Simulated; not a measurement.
# What other settings do to the phonons of InF (model cell, started as wurtzite), part 2 of 2

Aim: a phonon run on InF (model cell, started as wurtzite) at the usual settings, then tests of other inputs against it.

DFT PBE, scalar-relativistic, plane waves, PAW.

So far. Step 2 (Modes at Γ): Before it was imposed, the acoustic sum rule was missed by 1.7e-5 eV/Å² and the charge sum rule by 0.0022 e. Small misses are needed for a sound result but don't prove that mesh and cutoff are converged. The lowest optical mode is slightly imaginary, 8.9i cm⁻¹, too near zero to call. Step 3 (The dispersion): Symmetry leaves 3 wavevectors to solve. The lowest mode among them, the acoustic zeros apart, lies at q = (0, 0.333, 0) and is imaginary, 26.9i cm⁻¹, so the energy falls along it.

The structure was built from a prototype and need not be the compound's stable phase.

## Step 4: Test: a typed displacement of 0.01 Å

The change under test: a typed displacement of 0.01 Å. A short step drowns in force noise and a long one picks up anharmonic terms. Against the base run the input also has finite displacements, to which this key belongs, in place of linear response, in the unit cell and no typed dielectric and Born tensors.

The input, input.yaml:

```yaml
crystal:
  lattice:
    - [3.6423155126, -2.6045e-06, 0.0]
    - [-1.8211555007, 3.1543390647, 0.0]
    - [0.0, 0.0, 8.9296575322]
  atoms:
    - { symbol: In, position: [0.3333333333, 0.6666666667, 0.0081254377] }
    - { symbol: In, position: [0.6666666667, 0.3333333333, 0.5081254377] }
    - { symbol: F, position: [0.3333333333, 0.6666666667, 0.3668745623] }
    - { symbol: F, position: [0.6666666667, 0.3333333333, 0.8668745623] }
kpoints:
  mp_grid: { grid: [9, 9, 4] }
hamiltonian:
  xc: pbe
scf:
  occupations: { method: fixed }
output:
  eigenvalues: true
phonons:
  method: fd
  supercell: [1, 1, 1]
  amplitude: 0.01
```

The run is started by

```console
$ dft run input.yaml --threads 4 --pin off --max-ram 7168MiB --backend cpu --events-out ev --progress --plain --runs-dir out
```

Numbers of over 12 decimals in the logs are rounded to 6 here.

The program printed:

```text
[...]
Crystal: 4 atoms, lattice volume = 102.594 Å³
Basis set: ecut = 420 eV, 1961 PW (Γ), exchange–correlation on 50×50×120 points (8 copies of the dense FFT grid, shifted against one another)
Bands: 24, of which v1, the nominal top of the filled ones, is band 20 counted from 1 (19 counted from 0)
Symmetry: 12 space group operations
k-points: 36 of 324 (time reversal used)
[...]
SCF iter   1: F=—  HF=-12813.073411 eV  |F-HF|=—  |Δ(HF+E_count)|=         —  Δρ=1.75e-3  dr2=3.36e-3  ethr=1.77e-3  ⟨swp⟩=4.6  Hψ=3015  notcnv=0  defer=72
[...]
SCF iter   9: F=-12813.075268 eV  HF=-12813.075268 eV  |F-HF|=1.95e-10  |Δ(HF+E_count)|=   2.11e-9  Δρ=3.28e-7  dr2=1.46e-10  ethr=2.50e-12  ⟨swp⟩=5.7  Hψ=3644  notcnv=0
SCF 1 converged in 9 iterations: F = -12813.075268 eV  dr2 = 1.46e-10
[...]
Symmetry: 2 space group operations
k-points: 95 of 324 (time reversal used)
[...]
iter 1 solved again at ethr=1.14e-6 eV; its pass at ethr=3.10e-3 eV (dr2=4.56e-4 eV) is discarded
[...]
SCF iter   9: F=-12813.075176 eV  HF=-12813.075176 eV  |F-HF|=5.46e-11  |Δ(HF+E_count)|=  2.62e-10  Δρ=1.51e-7  dr2=2.67e-11  ethr=1.00e-12  ⟨swp⟩=5.0  Hψ=8263  notcnv=0
SCF 2 converged in 9 iterations: F = -12813.075176 eV  dr2 = 2.67e-11
[...]
SCF iter   5: F=-12813.075175 eV  HF=-12813.075175 eV  |F-HF|=2.91e-11  |Δ(HF+E_count)|=  2.02e-10  Δρ=2.09e-7  dr2=4.32e-11  ethr=1.00e-12  ⟨swp⟩=3.1  Hψ=9209  notcnv=0
SCF 3 converged in 5 iterations: F = -12813.075175 eV  dr2 = 4.32e-11
[...]
SCF iter   9: F=-12813.075183 eV  HF=-12813.075183 eV  |F-HF|=4.00e-11  |Δ(HF+E_count)|=  1.49e-10  Δρ=1.20e-7  dr2=1.88e-11  ethr=1.00e-12  ⟨swp⟩=4.3  Hψ=7253  notcnv=0
SCF 4 converged in 9 iterations: F = -12813.075183 eV  dr2 = 1.88e-11
[...]
SCF iter   6: F=-12813.075183 eV  HF=-12813.075183 eV  |F-HF|=2.00e-11  |Δ(HF+E_count)|=  4.18e-11  Δρ=1.65e-7  dr2=1.91e-11  ethr=1.00e-12  ⟨swp⟩=4.5  Hψ=7265  notcnv=0
SCF 5 converged in 6 iterations: F = -12813.075183 eV  dr2 = 1.91e-11
SCF converged after 9 iterations
Free energy (F): -12813.075268 eV
[...]
Internal energy: -12813.075268 eV  (E = F + TS)
E sigma→0 (E₀):  -12813.075268 eV
Fermi energy:    3.763663 eV
[...]
--- Forces (eV/Å), atoms counted from 1 ---
  atom   1  In    -0.00000000     0.00000000    -0.00010218
  atom   2  In    -0.00000000    -0.00000000    -0.00010218
  atom   3  F      0.00000000    -0.00000000     0.00010638
  atom   4  F      0.00000000     0.00000000     0.00010638
  max |Σ_I F_I| component: 8.40e-6 eV/Å
--- Band table (eV; the first three rows and the last of 36) ---
  k-point 0: bands = [... 16 lower, 0.2166, 0.2166, 0.7027, 2.0531, 5.4368, 7.8786, 11.7196, 12.5859]
  k-point 1: bands = [... 16 lower, 0.2131, 0.2131, 0.8977, 1.8297, 5.7583, 7.4091, 12.4007, 12.5994]
  k-point 2: bands = [... 16 lower, 0.2050, 0.2050, 1.3510, 1.3510, 6.5264, 6.5264, 12.6335, 12.6335]
  k-point 35: bands = [... 16 lower, -0.1310, -0.1310, 3.7506, 3.7506, 6.3214, 6.3214, 7.2102, 7.2102]
--- Phonons: 4 displaced members + reference (amplitude 0.01 Å, Σ member SCF iterations 29) ---
  symmetry images taken by strict's conditions (phonons.symmetry_images: auto; settled by no image being taken that strict refuses)
  ASR residual: 1.993e-4 → 0.000e0 eV/Å²; symmetrization residual: 3.030e-4 eV/Å²
  largest component of a force at the reference: 1.1e-4 eV/Å
  ASR residual per site (eV/Å²): 1.99e-4 1.99e-4 1.85e-4 1.85e-4
[...]
```

Run time: 5.2 min. Hardware: 4 threads of Arm Neoverse N1, shared host; peak memory 0.52 GiB; 2.4 min of CPU time.

Numbers from this step:

```
sum-rule residual before enforcement : 1.99e-4 eV/Å²
```

Without the LO-TO term. Patterns of degenerate modes are one choice out of their space. The modes at Γ (shares of kinetic energy by element, %) (negative means imaginary):

| mode | frequency (cm⁻¹) | symmetry | In % | F % |
| --- | --- | --- | --- | --- |
| 1 | -8.9 | E2 | 82 | 18 |
| 2 | -8.9 | E2 | 82 | 18 |
| 3 | 0.0 | acoustic | 86 | 14 |
| 4 | 0.0 | acoustic | 86 | 14 |
| 5 | 0.0 | acoustic | 86 | 14 |
| 6 | 50.9 | B1 | 87 | 13 |
| 7 | 100.3 | E2 | 18 | 82 |
| 8 | 100.3 | E2 | 18 | 82 |
| 9 | 109.3 | E1 | 14 | 86 |
| 10 | 109.3 | E1 | 14 | 86 |
| 11 | 221.0 | A1 | 14 | 86 |
| 12 | 279.3 | B1 | 13 | 87 |

With finite displacements and a typed displacement of 0.01 Å in place of linear response, the modes at Γ move by less than 0.1 cm⁻¹.

## Step 5: Outcome

```
highest optical mode at the zone centre (no LO-TO term), base                           : 279 cm⁻¹
lowest optical zone-centre mode, base                                                   : -8.9 cm⁻¹
highest optical mode at the zone centre (no LO-TO term), a typed displacement of 0.01 Å : 279 cm⁻¹
lowest optical zone-centre mode, a typed displacement of 0.01 Å                         : -8.9 cm⁻¹
```

In words: With finite displacements and a typed displacement of 0.01 Å in place of linear response, the modes at Γ move by less than 0.1 cm⁻¹. The base run itself has imaginary modes: it ran to its end, but the structure is not a minimum. With the field response the log warns that the k mesh is coarse for the force constants too, so the frequencies may not be converged. The q mesh is too sparse to interpolate, so only the solved wavevectors are given. The program warns that the interpolation holds no quadrupole term, so branches close to Γ can be off in this crystal. An optical mode within 15 cm⁻¹ of zero is at the mercy of small errors in the force constants, and even its sign is uncertain. The starting cell was built on a prototype and not taken from a measurement, so the phase need not exist. These are harmonic frequencies at zero temperature: anharmonic shifts, linewidths and thermal expansion are left out.

[Logs are printed without paths, hosts, clocks, repeated set-up lines and the standing remarks that a program may print on its own settings, such as how far it seeks lower states.]

[Hosts, paths, dates, database ids (printed as entryN), source tags and the programs' standing remarks are cut or masked in the printed files.]
